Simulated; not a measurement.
Records of electronic-structure calculations.

```json
{"subject": "BeCd (built on the sites of a database entry of BaZn): phonons and vibrational spectra", "lattice_ang": [[3.0606, -0.0, -0.0], [-0.0, 3.0606, 0.0], [-0.0, 0.0, 3.0606]], "atoms": [["Be", 0.0, 1.0, 1.0], ["Cd", 0.5, 0.5, 0.5]], "method": "DFT PBEsol, scalar-relativistic, plane waves, PseudoDojo norm-conserving pseudopotentials", "program": "unnamed code", "settings_of_one_run": "cutoff 1387.78 eV, 16×16×16 k-mesh, 2×2×2 q-mesh, Methfessel-Paxton occupations, smearing width 0.2 eV", "cost": "4 runs, 10 min in all on 4 threads of Arm Neoverse N1, shared host (the runs of this entry)", "notes": "The structure was built from a prototype and need not be the compound’s stable phase. The program’s warnings: vibrations at or below zero. With no gap, or one that is small against the smearing, the frequencies hang on the k mesh and the smearing, most of all near Kohn anomalies. The starting cell was built on a prototype and not taken from a measurement, so the phase need not exist. The q mesh stands for a supercell only 6.1 Å across, so branches between the solved wavevectors are rough. These are harmonic frequencies at zero temperature: anharmonic shifts, linewidths and thermal expansion are left out.", "results": {"space_group_after_relaxation_within_0p01_a": "Pm-3m", "volume_per_atom": "14.3 Å³", "electronic_character": "no gap on this mesh", "highest_optical_mode_at_the_zone_centre_no_lo_to_term": "288 cm⁻¹", "lowest_optical_zone_centre_mode": "288 cm⁻¹", "lowest_mode_on_the_q_mesh_acoustic_modes_at_gamma_apart": "-137 cm⁻¹", "highest_frequency_on_the_path_or_at_a_solved_wavevector": "351 cm⁻¹", "imaginary_modes_on_the_2x2x2_q_mesh": "yes"}}
```

[Logs are printed without paths, hosts, clocks, repeated set-up lines and the standing remarks that a program may print on its own settings, such as how far it seeks lower states.]

[Hosts, paths, dates, database ids (printed as entryN), source tags and the programs' standing remarks are cut or masked in the printed files.]
